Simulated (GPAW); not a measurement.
# zinc-blende (ZnS)₁₋ₓ(ZnSe)ₓ at x = 0.125: the Zn K absorption edge, part 3 of 3

What does the Zn K edge look like in zinc-blende (ZnS)₁₋ₓ(ZnSe)ₓ at x = 0.125?

GPAW 26.7.0; X-ray absorption from dipole matrix elements to empty bands, plane-wave PAW PBE.

So far. Step 5 (Spectrum with XCH, Zn atom 1): Main maxima below 27 eV (height): 4.8 eV (2.03), 8.8 eV (0.99) and 12.4 eV (1.05). A K edge sees empty p states on the absorber. Step 5 (Spectrum with XCH, Zn atom 1): The total-energy difference is 9692.79 eV. One term is added: -30.96 eV, since the hole is spin-paired here and a spin-polarised one costs that much less in the free atom (computed apart). The photon energy is then 9661.83 eV. The tabulated edge of the element is 9659 eV.

**7. Spectrum with XCH, S atom 2**

The holes are 7.7 Å apart. The excited electron is kept in the cell, where it fills the lowest empty states and screens the hole. After the field has converged, empty bands are computed with the density fixed and the dipole matrix elements are summed.

The absorber has 2 Zn at 2.34 Å and 2 Zn at 2.36 Å (tetrahedral).

File xas.py:

```python
import numpy as np
from ase import Atoms
from ase.parallel import parprint, paropen
from gpaw import GPAW, PW, FermiDirac, Mixer, MixerDif, setup_paths
from gpaw.test import gen
setup_paths.insert(0, '.')
gen('S', name='fch1s', xcname='PBE', corehole=(1, 0, 1), write_xml=True)
from gpaw.mpi import world
world.barrier()

atoms = Atoms('ZnSZnSeZnSZnSZnSZnSZnSZnS',
    cell=[[0, 5.44225, 5.44225],
     [5.44225, 0, 5.44225],
     [5.44225, 5.44225, 0]],
    scaled_positions=[[0.9969105, 0.9988528, 0.009812],
     [0.1252951, 0.1273024, 0.1249167],
     [0.995408, 0.9958786, 0.4963743],
     [0.124329, 0.1253034, 0.6244964],
     [0.9981478, 0.5023847, 0.0010741],
     [0.1251178, 0.6264317, 0.1242564],
     [0.9970642, 0.5112036, 0.4961224],
     [0.1254378, 0.6243787, 0.6261396],
     [0.5000916, 0.999436, 0.0023707],
     [0.6246824, 0.1254278, 0.1260725],
     [0.5097311, 0.9963209, 0.4981742],
     [0.6238052, 0.1248006, 0.6273897],
     [0.4997703, 0.4999243, 0.999531],
     [0.6239585, 0.6252171, 0.125259],
     [0.5006751, 0.4996284, 0.4995324],
     [0.6251058, 0.6243668, 0.6249909]],
    pbc=True)
atoms.calc = calc = GPAW(legacy_gpaw=True, mode=PW(400, force_complex_dtype=True), xc='PBE', setups={1: 'fch1s'},
    kpts={'size': (3, 3, 3), 'gamma': True}, occupations=FermiDirac(0.04),
    charge=-1, mixer=Mixer(0.1, 5, 50), maxiter=150,
    convergence={'density': 0.0001, 'eigenstates': 1e-6}, txt='scf.txt')
energy = atoms.get_potential_energy() + calc.get_reference_energy()
ef = calc.get_fermi_level()
out = dict(energy=energy, fermi=ef, forces=atoms.get_forces().tolist())
parprint(f'all-electron energy {energy:.4f} eV, Fermi level {ef:.4f} eV')
ev = np.array([[calc.get_eigenvalues(k, s) for k in range(len(calc.get_ibz_k_points()))] for s in range(calc.get_number_of_spins())])
out['homo'], out['lumo'], out['counts'] = ev[ev < ef].max(), ev[ev > ef].min(), sorted(set((ev < ef).sum((0, 2)).tolist()))
out['filled'] = (ev[:, 0] < ef).sum(1).tolist()

from ase.units import Ha
from gpaw.xas import dipole_matrix_elements
nb = int(calc.get_number_of_electrons() / 2) + 165
top, nb = nb, nb + 8 + nb // 12
nscf = calc.fixed_density(kpts={'size': (4, 4, 4), 'gamma': True}, nbands=nb,
    convergence={'bands': top, 'eigenstates': 5e-3}, maxiter=60, txt='nscf.txt')
cell = atoms.cell.array
ops = [cell.T @ U.T @ np.linalg.inv(cell.T) for U in nscf.wfs.kd.symmetry.op_scc]
filled = [72]  # bands filled in the ground state, by spin
E = np.arange(-6, 30, 0.1)
fwhm = np.interp(E, [4, 25], [0.9, 3.5])
Y, X, zero, highest = 0, 0, 1e9, 1e9
for spin in range(nscf.get_number_of_spins()):
    wfs = nscf.wfs
    mine = wfs.bd.get_slice()  # this rank's bands
    A = dipole_matrix_elements(wfs.setups[1])
    eps = np.zeros((wfs.kd.nibzkpts, nb))
    d = np.zeros((3, A.shape[1], wfs.kd.nibzkpts, nb), complex)
    for kpt in wfs.kpt_u:
        if kpt.s == spin and 1 in kpt.P_ani:
            eps[kpt.k, mine] = kpt.eps_n * Ha
            d[:, :, kpt.k, mine] = (kpt.weight * wfs.nspins / 2) ** 0.5 * np.inner(A, kpt.P_ani[1])
    world.sum(eps)
    world.sum(d)
    T = np.einsum('amkn,bmkn->abkn', d, d.conj()).real
    T = sum(np.einsum('ai,ijkn,bj->abkn', R, T, R) for R in ops) / len(ops)
    empty = np.ones_like(eps, bool) & (np.arange(nb) >= filled[spin])
    zero, highest = min(zero, eps[empty].min()), min(highest, eps[:, top - 1].min())
    lines = [(eps, T, empty)] if spin == 0 else lines + [(eps, T, empty)]
for eps, T, empty in lines:
    f = np.einsum('aakn->akn', T).reshape(3, -1)
    x = eps.ravel() - zero
    w = np.interp(x, E, fwhm) / 2.35482
    g = np.exp(-0.5 * ((E[:, None] - x) / w) ** 2) / (w * (2 * np.pi) ** 0.5)
    Y = Y + (f * empty.ravel()) @ g.T
    X = X + (f * ~empty.ravel()) @ g.T
out.update(E=E.round(2).tolist(), xas=Y.tolist(), xes=X.tolist(), zero=zero, valid=highest - zero, nk=len(eps), nb=nb)
for i in range(0, len(E), 10):
    parprint(f'{E[i]:7.2f}', *(f'{v:10.3e}' for v in Y[:, i]))
import json
with paropen('out.json', 'w') as f:
    json.dump(out, f)
```

Run with:

```
$ OMP_NUM_THREADS=1 mpirun -n 4 gpaw python xas.py
```

Numbers of over 12 decimals in the logs are rounded to 6 here.

The program printed:

```text
Input parameters:
  charge: -1
  convergence: {density: 0.0001,
                eigenstates: 1e-06}
  kpts: {gamma: True,
         size: (3, 3, 3)}
  maxiter: 150
  mixer: {backend: pulay,
          beta: 0.1,
          method: separate,
          nmaxold: 5,
          weight: 50}
  mode: {ecut: 400.0,
         force_complex_dtype: True,
         name: pw}
  occupations: {fixmagmom: False,
[...]
*p    :     0.281008
*d    :     0.000000
--------------------------------

Diagonalizing with gridspacing h=0.050

state   all-electron     PAW
-------------------------------
3s:      -1.143740    -1.144551
3p:      -0.718992    -0.719674
*d:                   -0.150764
*f:                   -0.016520
-------------------------------
all-electron energy -530566.9970 eV, Fermi level 6.8008 eV
[...]
28.00  2.999e-06  2.998e-06  3.050e-06
  29.00  2.745e-06  2.743e-06  2.814e-06
[key lines of the parts left out:]
Converged after 16 iterations.
Dipole moment: (-24.974138, -24.757172, -22.459997) |e|*Ang
Free energy:    -63.666642
Fermi level: 6.80078
```

It took 3 min on 4 MPI ranks of AMD EPYC 9R14 (Zen 4), shared host; peak memory 0.75 GiB; 12 min of CPU time.

The S K spectrum, S atom 2, excited-electron core hole (neutral cell) (energy from the bottom of the conduction band, which holds the excited electron; intensity scaled to a mean of 1 over the first 20 eV):

```
E (eV)  isotropic  ε ∥ x  ε ∥ z
  -2.0       0.00   0.00   0.00
  -1.4       0.00   0.00   0.00
  -0.8       0.00   0.00   0.00
  -0.2       0.00   0.00   0.00
   0.4       0.08   0.08   0.08
   1.0       0.38   0.37   0.40
   1.6       1.07   1.04   1.15
   2.2       1.73   1.68   1.84
   2.8       1.94   1.91   2.02
   3.4       1.56   1.53   1.61
   4.0       1.78   1.76   1.79
   4.6       1.21   1.20   1.24
   5.2       1.13   1.12   1.14
   5.8       1.52   1.47   1.60
   6.4       1.70   1.70   1.69
   7.0       1.43   1.49   1.31
   7.6       1.06   1.07   1.03
   8.2       0.93   0.94   0.93
   8.8       0.94   0.95   0.91
   9.4       0.82   0.83   0.79
  10.0       0.60   0.61   0.57
  10.6       0.48   0.49   0.47
  11.2       0.51   0.50   0.52
  11.8       0.61   0.60   0.62
  12.4       0.73   0.72   0.76
  13.0       0.89   0.87   0.93
  13.6       1.03   1.01   1.08
  14.2       1.12   1.09   1.16
  14.8       1.13   1.12   1.17
  15.4       1.10   1.09   1.12
  16.0       1.03   1.02   1.04
  16.6       0.94   0.93   0.95
  17.2       0.85   0.84   0.86
  17.8       0.77   0.77   0.77
  18.4       0.71   0.72   0.70
  19.0       0.68   0.70   0.64
  19.6       0.67   0.69   0.62
  20.2       0.68   0.70   0.63
  20.8       0.70   0.72   0.66
  21.4       0.73   0.75   0.70
  22.0       0.76   0.77   0.73
  22.6       0.76   0.77   0.75
  23.2       0.76   0.76   0.75
  23.8       0.75   0.76   0.74
  24.4       0.77   0.77   0.76
  25.0       0.81   0.82   0.81
  25.6       0.90   0.90   0.89
  26.2       1.00   1.00   1.00
  26.8       1.11   1.10   1.11
  27.4       1.18   1.17   1.19
  28.0       1.19   1.18   1.21
```

Main maxima below 24 eV (height): 2.7 eV (1.95), 4.0 eV (1.78), 6.4 eV (1.70) and 14.7 eV (1.13). 

The total-energy difference is 2484.54 eV. One term is added: -16.94 eV, since the hole is spin-paired here and a spin-polarised one costs that much less in the free atom (computed apart). The photon energy is then 2467.60 eV. The functional leaves an error of a few eV in such absolute values.

**8. Results**

```
absorber and edge                               : Zn K, atom 1 of the ground-state input (counted from 1)
surroundings                                    : 3 S at 2.34 Å and 1 Se at 2.42 Å (distorted tetrahedral)
highest intensity below 24 eV                   : 4.8 eV above the zero, height 2.03
photon energy of the zero, with the added terms : 9661.8 eV (raw 9692.8 eV; uncertain by a few eV)
```

**Reading.** The Zn K edge of atom 1, with 3 S at 2.34 Å and 1 Se at 2.42 Å (distorted tetrahedral), has its highest intensity of the first 24 eV at 4.8 eV above the zero, near 9667 eV in photon energy (uncertain by a few eV), 2.0 times the mean level of the first 20 eV (Gaussian full width 1.67 eV up to 4 eV, rising linearly to 3.5 eV at 25 eV). The script folds with a Gaussian, whereas the core hole's own line is a Lorentzian, so the onset is too steep and the first peak too high.

[Banner, clock and machine lines of the logs are left out without a mark of their own.]

[Logs are printed without paths, hosts, clocks, repeated set-up lines and the standing remarks that a program may print on its own settings, such as how far it seeks lower states.]

[Hosts, paths, dates, database ids (printed as entryN), source tags and the programs' standing remarks are cut or masked in the printed files.]

[Lists of maxima count a maximum above −3 eV only where it reaches 4 % of the highest in the window and stands out from its surroundings by 2 % of it (1.5 % where it reaches 55 %); shoulders and weaker maxima are passed over, and of the rest the first, up to two pre-edge ones and the few strongest are named.]
